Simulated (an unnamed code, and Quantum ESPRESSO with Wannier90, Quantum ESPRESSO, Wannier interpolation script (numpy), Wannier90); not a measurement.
**1T NbTe2 monolayer in the unnamed code and in Quantum ESPRESSO with Wannier90**

The same cell of 1T NbTe2 monolayer goes through two programs. Which numbers are robust?

Main program and level: unnamed code, and Quantum ESPRESSO with Wannier90; PBE, plane waves, spinors with spin–orbit coupling; Wannier interpolation.

### Step 1. The structure

The cell holds 3 atoms: 1 Nb and 2 Te. Cell: a = 4.143 Å, b = 4.143 Å, c = 16.490 Å, α = 90.0°, β = 90.0°, γ = 120.0°. own sheet built from covalent radii, 13 A of vacuum; start for a relaxation. Vacuum lies along c.

 

### Step 2. Coarse relaxation

The built sheet is only a guess, so atoms and in-plane cell are relaxed first, cheaply: no spin–orbit coupling and a coarse mesh. The height of the cell is held.

input.yaml

```yaml
crystal:
  lattice:
    - [4.14344, 0.0, 0.0]
    - [-2.07172, 3.588324, 0.0]
    - [0.0, 0.0, 16.49]
  atoms:
    - { symbol: Nb, position: [0.0, 0.0, 0.5] }
    - { symbol: Te, position: [0.33333333, 0.66666667, 0.60567406] }
    - { symbol: Te, position: [0.66666667, 0.33333333, 0.39432594] }
kpoints:
  mp_grid: { grid: [5, 5, 1] }
scf:
  occupations: { method: fermi_dirac, width: 0.05 }
  max_iter: 100
hamiltonian:
  xc: pbe
relax:
  adjacent_minimum: "off"
  f_tol: 0.05
  max_steps: 40
  cell: { fix: [c, alpha, beta] }
```

Command:

```sh
dft run input.yaml --threads 4 --pin off --max-ram 10240MiB --backend cpu --events-out ev --progress --plain --runs-dir out
```

Numbers of over 12 decimals in the logs are rounded to 6 here.

The log of the run:

```text
Engine: dft, aarch64-unknown-linux-gnu
Pseudopotentials: kind: paw
Pseudopotential: Nb, paw, valence charge 13, recommended cutoff 420 eV (normal), Nb.paw
Pseudopotential: Te, paw, valence charge 16, recommended cutoff 420 eV (normal), Te.paw
Functional definition: PBE
  parameter kappa = 0.804
  parameter beta = 0.066725
  exchange = pbe_x(kappa = kappa, mu = beta*pi^2/3)
[...]
F+E_penalty+E_count = -18513.50357777 eV   max|allowed force component| = 1.234e-2 eV/Å   (the final SCF, on the basis selected at the relaxed cell)
  cell:  # Å, volume = 191.6599 Å³
    - [3.663447, 0.0, 0]
    - [-1.831724, 3.172638, 0]
    - [0, 0, 16.49]
  atoms:
    - { symbol: Nb, position: [0, 0, 0.5] }
    - { symbol: Te, position: [0.333333, 0.666667, 0.612542] }
    - { symbol: Te, position: [0.666667, 0.333333, 0.387458] }
[key lines of the parts left out:]
SCF converged after 7 iterations
Free energy (F): -18513.503578 eV
Fermi energy:    2.408631 eV
P = ⅓ Tr σ = -0.0345 GPa (-0.345 kbar)
```

Wall time 3.2 s (4 threads of Arm Neoverse V2, shared host); peak memory 0.52 GiB.

Step by step:

```csv
step,energy less that of the first step (eV),largest force component (eV/Å),pressure (GPa),volume (Å³)
1,0.0000,0.7654,-3.39,245.17
2,-0.4486,0.8413,-0.22,221.31
3,-0.7537,0.0290,-0.63,199.16
4,-0.7661,0.0525,0.54,186.71
5,-0.7758,0.0129,-0.03,191.66
6*,-0.7738,0.0123,-0.03,191.66
```

Relaxation steps marked * repeat the geometry before them on a plane-wave basis chosen anew for their cell, so energy and pressure can jump there.

The run keeps the 12 symmetry operations that it works with, so distortions that break them were not tested.

```csv
cell as run,before,after,change
a (Å),4.143,3.663,-11.6 %
b (Å),4.143,3.663,-11.6 %
```

The atoms that moved most (Å, along periodic axes as changes of fractional coordinates times the final cell, across vacuum about the mean position):

```csv
atom,dx,dy,dz,length
Te3,0.000,0.000,-0.113,0.113
Te2,0.000,0.000,0.113,0.113
```

Final coordinates:

```
Nb Te
1.0
     3.66345    0.00000    0.00000
    -1.83172    3.17264    0.00000
     0.00000    0.00000   16.49000
Nb Te
1 2
Direct
  0.00000 0.00000 0.50000
  0.33333 0.66667 0.61254
  0.66667 0.33333 0.38746
```

### Step 3. Relaxation

A finer mesh and a tighter force limit finish the relaxation; a new start also renews the basis for the changed cell.

input.yaml

```yaml
crystal:
  lattice:
    - [3.6634473015, 0.0, 0.0]
    - [-1.8317236507, 3.1726384285, 0.0]
    - [0.0, 0.0, 16.49]
  atoms:
    - { symbol: Nb, position: [0.0, 0.0, 0.5] }
    - { symbol: Te, position: [0.3333333333, 0.6666666667, 0.6125420889] }
    - { symbol: Te, position: [0.6666666667, 0.3333333333, 0.3874579111] }
kpoints:
  mp_grid: { grid: [8, 8, 1] }
scf:
  occupations: { method: fermi_dirac, width: 0.05 }
  max_iter: 100
hamiltonian:
  xc: pbe
relax:
  adjacent_minimum: "off"
  f_tol: 0.01
  max_steps: 60
  cell: { fix: [c, alpha, beta] }
```

The log of the run:

```text
[...]
Crystal: 3 atoms, lattice volume = 191.660 Å³
Basis set: ecut = 420 eV, 3715 PW (Γ), exchange–correlation on 50×50×240 points (8 copies of the dense FFT grid, shifted against one another)
Bands: 27, of which v1, the nominal top of the filled ones, is band 23 counted from 1 (22 counted from 0)
Symmetry: 12 space group operations
[...]
k-points: 10 of 64
[...]
0.000000       0.000000      -0.011932
  P = ⅓ Tr σ = -0.0161 GPa (-0.161 kbar)
--- Relaxed structure (3 steps of the walk, 2 accepted, 1 SCFs on fresh bases) ---
[...]
cell:  # Å, volume = 190.7770 Å³
    - [3.655000, -2.880098468046841e-11, 0]
    - [-1.827500, 3.165323, 0]
    - [0, 0, 16.49]
  atoms:
    - { symbol: Nb, position: [0, 0, 0.500000] }
    - { symbol: Te, position: [0.333333, 0.666667, 0.613038] }
    - { symbol: Te, position: [0.666667, 0.333333, 0.386962] }
[key lines of the parts left out:]
SCF converged after 4 iterations
Free energy (F): -18513.452041 eV
Fermi energy:    2.279808 eV
```

Run time: 2.6 s. Hardware: 4 threads; peak memory 0.5 GiB.

Step by step:

```csv
step,energy less that of the first step (eV),largest force component (eV/Å),pressure (GPa),volume (Å³)
1,0.0000,0.0440,0.01,191.66
2,0.0003,0.0944,-0.15,190.27
3,-0.0006,0.0038,-0.02,190.78
4*,-0.0005,0.0038,-0.02,190.78
```

Relaxation steps marked * repeat the geometry before them on a plane-wave basis chosen anew for their cell, so energy and pressure can jump there. Relaxation step 2 was tried and not accepted.

Forces are held to the 12 operations that the run works with; a distortion that breaks them can't arise in this run.

```csv
cell as run,before,after,change
a (Å),3.663,3.655,-0.2 %
b (Å),3.663,3.655,-0.2 %
```

Final coordinates:

```
Nb Te
1.0
     3.65500    0.00000    0.00000
    -1.82750    3.16532    0.00000
     0.00000    0.00000   16.49000
Nb Te
1 2
Direct
  0.00000 0.00000 0.50000
  0.33333 0.66667 0.61304
  0.66667 0.33333 0.38696
```

### Step 4. SCF on spinors, the unnamed code

Without spin–orbit coupling the spin Hall conductivity of a non-magnetic crystal vanishes, so the run uses two-component states. It also sets the energy scale for the windows of the Wannier step. A path through the zone is solved too, as a test for the model.

input.yaml

```yaml
crystal:
  lattice:
    - [3.655000037, 0.0, 0.0]
    - [-1.8275000185, 3.1653228829, 0.0]
    - [0.0, 0.0, 16.49]
  atoms:
    - { symbol: Nb, position: [0.0, 0.0, 0.5] }
    - { symbol: Te, position: [0.3333333333, 0.6666666667, 0.6130381744] }
    - { symbol: Te, position: [0.6666666667, 0.3333333333, 0.3869618256] }
kpoints:
  mp_grid: { grid: [7, 7, 1] }
  band_path:
    path:
      - [0.0, 0.0, 0.0]
      - [0.5, 0.0, 0.0]
      - [0.3333333333, 0.3333333333, 0.0]
      - [0.0, 0.0, 0.0]
    npoints: 15
scf:
  occupations: { method: fermi_dirac, width: 0.05 }
  n_extra_bands: 13
  max_iter: 120
hamiltonian:
  xc: pbe
magnetization:
  noncollinear: true
  spin_orbit: true
output:
  write_bands: true
  eigenvalues: true
checkpoint:
  write: ck
```

The log of the run:

```text
[...]
non-collinear run that drives no moment, with spin-orbit: no starting moment large enough to seed its density (crystal.atoms[].spin), no starting occupations that ask for one, no magnetisation constraint and no magnetic field, so the semilocal B_xc is pinned to zero
Crystal: 3 atoms, lattice volume = 190.777 Å³
Basis set: ecut = 420 eV, 3667 PW (Γ)
[...]
k-point 0: bands = [... 41 lower, 2.0353, 2.4378, 2.4378, 2.4380, 2.4380, 3.0891, 3.0891, 3.8253, ... 9 higher]
  k-point 1: bands = [... 41 lower, 1.2227, 1.9366, 1.9366, 2.1026, 2.1026, 3.2992, 3.2992, 3.8390, ... 9 higher]
  k-point 2: bands = [... 41 lower, 0.5923, 1.6201, 1.6201, 1.7015, 1.7015, 3.5156, 3.5156, 3.8579, ... 9 higher]
  k-point 7: bands = [... 41 lower, -0.2922, -0.0858, -0.0858, 3.0867, 3.0867, 3.2514, 3.2514, 4.0385, ... 9 higher]
[key lines of the parts left out:]
SCF converged after 8 iterations
Magnetization: |M| = 0.0000 μB,  M = (+0.0000, +0.0000, +0.0000) μB
Free energy (F): -18519.892888 eV
Fermi energy:    2.333367 eV
```

Elapsed: 18 s, on 4 threads; peak memory 1.1 GiB.

This step gave:

| Property | Result |
| --- | --- |
| Fermi energy | 2.333 eV |

The run, held to time reversal, converged; its Fermi energy lies at 2.33 eV on this program's zero.

### Step 5. Topological invariants

The run restarts from the converged density, follows the filled states over planes of the zone, and reads parities where the symmetry of the state allows it.

input.yaml, the sections that differ from step 4:

```yaml
kpoints:
  mp_grid: { grid: [7, 7, 1] }
checkpoint:
  read: ck
output:
  topological_invariants: true
# crystal, scf, hamiltonian, magnetization: as in step 4
```

The log of the run:

```text
[...]
Crystal: 3 atoms, lattice volume = 190.777 Å³
Basis set: ecut = 420 eV, 3667 PW (Γ)
Bands: 58, of which v1, the nominal top of the filled ones, is band 45 counted from 1 (44 counted from 0)
Symmetry: 12 space group operations + 12 with time reversal
[...]
k-points: 8 of 49
[...]
smallest gap kept 0 eV, known to 5.0e-4 eV, at k = (0.4286, 0.4286, 0.0000) in reciprocal vectors, cells: 16
  smallest direct gap kept (no minimum is searched for): 0 eV, known to 5.0e-4 eV, at k = (0.0000, 0.0000, 0.0000) in reciprocal vectors
  plane       ν
  k3 = 0      –   in a cell that reaches it, or an image of one, bands 45 and 46 touch: smallest gap kept 0 eV, known to 5.0e-4 eV, at k = (0.0000, 0.0000, 0.0000) in reciprocal vectors
[key lines of the parts left out:]
Converged-ψ floor refinement (derivative, response, wavefunction or occupation consumer): ⟨swp⟩=6.9  Hψ=1852  notcnv=0
SCF converged after 3 iterations
Magnetization: |M| = 0.0000 μB,  M = (+0.0000, +0.0000, +0.0000) μB
Free energy (F): -18519.892888 eV
Fermi energy:    2.333341 eV
```

Elapsed: 4.5 s, on 4 threads; peak memory 0.93 GiB; 16 s of CPU time.

Planes of the zone:

```csv
normal,place,result
b3,centre,bands touch or are unresolved
```

With an odd number of electrons, Kramers partners tie the last filled band to the next, so the system conducts and no index is defined.

### Step 6. The Wannier set

Hall sums need up to millions of k-points, far too many to solve directly. Wannier functions carry the Hamiltonian from a coarse mesh to any point. States in the frozen window are kept exactly on the mesh, and the wide outer window gives the s and p orbitals states to project on.

Trial orbitals: Nb 5s, Nb 4d, Te 5s and Te 5p (28 spinor functions). The windows are counted from the Fermi energy of the run before: outer to 10.6 eV above it, frozen to 3.0 eV.

input.yaml, as its differences from that of step 5:

```diff
@@ -23,2 +23,10 @@
 output:
-  topological_invariants: true
+  wannier:
+    kmesh: [4, 4, 1]
+    projections:
+      - { species: Nb, l: s, shell: 5 }
+      - { species: Nb, l: d, shell: 4 }
+      - { species: Te, l: s, shell: 5 }
+      - { species: Te, l: p, shell: 5 }
+    seedname: w
+    disentanglement: { window: [-10.28, 12.94], frozen_window: [-10.28, 5.33] }
```

The log of the run:

```text
[...]
Crystal: 3 atoms, lattice volume = 190.777 Å³
Basis set: ecut = 420 eV, 3667 PW (Γ)
Bands: 58, of which v1, the nominal top of the filled ones, is band 45 counted from 1 (44 counted from 0)
Symmetry: 12 space group operations + 12 with time reversal
[...]
k-points: 8 of 49
Projection manifold: j_resolved (fully-relativistic pseudo-atomic orbitals)
[...]
k-point 0: bands = [... 41 lower, 2.0353, 2.4378, 2.4378, 2.4379, 2.4379, 3.0891, 3.0891, 3.8253, ... 9 higher]
  k-point 1: bands = [... 41 lower, 1.2227, 1.9366, 1.9366, 2.1026, 2.1026, 3.2992, 3.2992, 3.8390, ... 9 higher]
  k-point 2: bands = [... 41 lower, 0.5923, 1.6200, 1.6200, 1.7015, 1.7015, 3.5155, 3.5155, 3.8579, ... 9 higher]
  k-point 7: bands = [... 41 lower, -0.2922, -0.0859, -0.0859, 3.0867, 3.0867, 3.2514, 3.2514, 4.0385, ... 9 higher]
[key lines of the parts left out:]
SCF converged after 3 iterations
Magnetization: |M| = 0.0000 μB,  M = (+0.0000, +0.0000, +0.0000) μB
Free energy (F): -18519.892888 eV
Fermi energy:    2.333341 eV
```

Elapsed: 28 s, on 4 threads; peak memory 1.2 GiB; 1.8 min of CPU time.

The run warns that some states missed the solver's threshold; the test on the path below shows whether that reached the model.

The run wrote the overlaps, projections and energies for the next step.

### Step 7. Interpolation on dense meshes

The spin Berry curvature peaks sharply where spin–orbit coupling splits states near the Fermi energy, so the sum is repeated on finer meshes, and a temperature smooths the occupation step.

A script picks the subspace from the projections, lowers the spread by a short descent, and takes spin and orbital operators from the orthonormalised projections. Pairs of states closer than 0.02 eV are damped in the spin and orbital sums (the key broadening serves the optics alone). Meshes are rounded to multiples of the Wannier mesh, and the results are averaged over the point group, which imposes its zeros and equalities. The tops of the windows are set anew from the energies on the Wannier mesh. The cell holds 16.5 Å along the normal, vacuum included. Logs give S/cm of that cell; tables and results give the sheet's conductance, and components with a current or field along the normal have no meaning.

berry.in

```
seed = w
model = projections
fermi_energy = 2.33337
temperature = 100
threads = 4
electrons = 17
meshes = 52 52 1  112 112 1  164 164 1
reduce_mesh = true
outer_window = -10.28 12.89
frozen_window = -10.28 5.33
subspace_iterations = 15
spread_steps = 150
start = atomic
broadening = 0.2
bands_file = bands.tsv
path = 0 0 0  0.5 -0 0  0.33333333 0.33333333 0  0 0 0
check_window = 1.5
```

Command:

```sh
python berry.py berry.in
```

The log of the run:

```text
Wannier interpolation of Berry-phase quantities

 bands 80, functions 28, k-points 16 (4 4 1), neighbours 8
 states in the outer window: 46 to 50; frozen: 22 to 24
 subspace: Omega_I = 46.3912 A^2 after 15 iterations; least singular value of the projections 3.19e-01; spread descent 150 steps; share on the trial orbitals 0.9870
 total spread 55.0694 A^2
   n      centre (A)                     spread (A^2)
   1    0.0001    0.0000    8.2450     4.1981
   2   -0.0009   -0.0008    8.2451     4.2031
   3    0.0000    0.0000    8.2450     1.9036
   4   -0.0001    0.0000    8.2451     1.9023
   5    0.0000    0.0000    8.2450     1.7795
   6    0.0002    0.0000    8.2450     1.7793
[...]
sums are averaged over 24 operations of the point group (12 with time reversal)
 Fermi level of the model for 17 electrons at 100 K: 2.2658 eV (-68 meV from the typed one)

 bands on the path within 1.5 eV of the Fermi level: miss against the run's own, r.m.s. 27.9 meV, largest 144 meV (512 levels)
 model ready after 2 s

 anomalous Hall conductivity at the Fermi level (S/cm)
   mesh            T = 0: yz          zx          xy    |  T: yz          zx          xy       seconds   points summed
   52   52    1          0.0         0.0         0.0  |         0.0         0.0         0.0       1.0      2704
  112  112    1          0.0         0.0         0.0  |         0.0         0.0         0.0       0.5      1280
  164  164    1          0.0         0.0         0.0  |         0.0         0.0         0.0       0.9      2576
 mesh 52 52 1: spin Hall z:xy x:yz y:zx     -44.6      -1.0      -1.9; orbital      29.5     193.2     870.0; Nernst   0.000   0.000   0.000
 mesh 112 112 1: spin Hall z:xy x:yz y:zx     -40.9      -0.6      -0.4; orbital      27.6     194.4     875.7; Nernst   0.000   0.000   0.000
 mesh 164 164 1: spin Hall z:xy x:yz y:zx     -39.6      -1.2      -0.5; orbital      26.2     194.4     880.1; Nernst   0.000   0.000   0.000
 largest part removed by the averaging on the shifted mesh 52 52 1 (noise of model and mesh): ahc 1, shc 51, ohc 20

 at the Fermi level, T = 100 K: states below 17.000, density of states 2.379 /eV a cell
[...]
plasma energies xx yy zz (eV):    2.557    2.557    0.000
[...]
spin Hall conductivity ((hbar/e) S/cm); rows current, columns field
   x       -33.6        0.0        0.0
             0.0       33.6       -1.2
             0.0        0.5        0.0
   y         0.0       33.6        1.2
            33.6        0.0        0.0
            -0.5        0.0        0.0
   z         0.0      -39.6        0.0
            39.6        0.0        0.0
             0.0        0.0        0.0
 orbital (atom-centred) Hall conductivity ((hbar/e) S/cm); rows current, columns field
   x       111.2        0.0        0.0
             0.0     -111.2      194.4
             0.0     -880.1        0.0
   y         0.0     -111.2     -194.4
          -111.2        0.0        0.0
           880.1        0.0        0.0
   z         0.0       26.2        0.0
           -26.2        0.0        0.0
             0.0        0.0        0.0
[...]
done after 5 s
```

Run time: 5.2 s. Hardware: 4 threads; peak memory 0.12 GiB; 13 s of CPU time.

Counting electrons on the dense mesh moves the Fermi energy by -68 meV from the typed one; the mesh and smearing of the self-consistent run and the miss of the model all enter. All sums of the script use the moved value.

The model follows the run's bands within 1.5 eV of the Fermi energy to 28 meV r.m.s. and 144 meV at worst, inside the 50 and 400 meV that were set as limits.

On the meshes from coarse to fine the spin Hall component z:xy at 100 K reads -0.190, -0.174 and -0.169 (hbar/e) e²/h. The last step changes it by about 3 %.

T = 100 K, mesh [164, 164, 1]. Spin Hall conductivity, z:xy against shift of the Fermi energy, zero at the neutral filling:

```csv
shift of the Fermi energy (eV),"spin Hall conductivity, z:xy ((hbar/e) e²/h)"
-1.50,-1.22
-1.40,-1.34
-1.35,-1.36
-1.25,-1.20
-1.20,-1.11
-1.10,-0.901
-1.00,-0.672
-0.95,-0.575
-0.85,-0.395
-0.75,-0.346
-0.70,-0.632
-0.60,-1.77
-0.55,-1.23
-0.45,-0.628
-0.35,-0.6
-0.30,-0.695
-0.20,-0.656
-0.10,-0.299
-0.05,-0.161
0.00,-0.169
0.05,-0.177
0.10,-0.173
0.20,-0.149
0.30,-0.193
0.35,-0.22
0.45,-0.316
0.55,-0.491
0.60,-0.654
0.70,-1.17
0.75,-1.40
0.85,-0.882
0.95,-0.474
1.00,-0.207
1.10,-0.009
1.20,-0.986
1.25,-1.33
1.35,-1.11
1.40,-0.413
1.50,1.34
```

### Step 8. Self-consistent run, Quantum ESPRESSO

The second program starts from the same cell.

scf.in

```
&control
  calculation = 'scf', prefix = 'w', outdir = './tmp', pseudo_dir = './pseudo'
/
&system
  ibrav = 0, nat = 3, ntyp = 2
  ecutwfc = 70
  occupations = 'smearing', smearing = 'fd', degauss = 0.003675
  nbnd = 59
  noncolin = .true., lspinorb = .true.
/
&electrons
  conv_thr = 1e-09, mixing_beta = 0.4, mixing_mode = 'plain', electron_maxstep = 100
/
CELL_PARAMETERS angstrom
 3.65500004 -0.00000000 0.00000000
 -1.82750002 3.16532288 0.00000000
 0.00000000 0.00000000 16.49000000
ATOMIC_SPECIES
 Nb 1.0 Nb.upf
 Te 1.0 Te.upf
ATOMIC_POSITIONS crystal
 Nb 0.00000000 0.00000000 0.50000000
 Te 0.33333333 0.66666667 0.61303817
 Te 0.66666667 0.33333333 0.38696183
K_POINTS automatic
 7 7 1 0 0 0
```

Command:

```sh
OMP_NUM_THREADS=1 mpirun -n 4 pw.x -nk 4 -in scf.in > scf.out
```

The log of the run:

```text
[excerpt: banner, timings and solver notes left out]
Program PWSCF v.7.5 starts
     bravais-lattice index     =            0
     lattice parameter (alat)  =       6.9069  a.u.
     unit-cell volume          =    1287.4271 (a.u.)^3
     number of atoms/cell      =            3
     number of atomic types    =            2
     number of electrons       =        45.00
     number of Kohn-Sham states=           59
[...]
Called by electrons:
     Called by c_bands:
     Called by *egterg:
     Called by h_psi:
     General routines
     Parallel routines
=------------------------------------------------------------------------------=
   JOB DONE.
=------------------------------------------------------------------------------=
=------------------------------------------------------------------------------=
   JOB DONE.
=------------------------------------------------------------------------------=
[key lines of the parts left out:]
!    total energy              =    -543.90322139 Ry
the Fermi energy is     2.4487 ev
convergence has been achieved in  12 iterations
```

This step gave:

- Fermi energy: 2.449 eV

The run, held to time reversal, converged; its Fermi energy lies at 2.45 eV on this program's zero.

(Part 1 of 2 ends here.)

[Logs and program files are shortened in this print: banners, set-up blocks, solver, clock and traceback lines can be left out without a mark of their own.]

[Logs are printed without paths, hosts, clocks, repeated set-up lines and the standing remarks that a program may print on its own settings, such as how far it seeks lower states.]

[Hosts, paths, dates, database ids (printed as entryN), source tags and the programs' standing remarks are cut or masked in the printed files.]

[Where a cell is said to come from a database of computed structures, the database is the Materials Project.]

[Lattice constants of own cells that a recipe calls measured were typed without a cited source.]
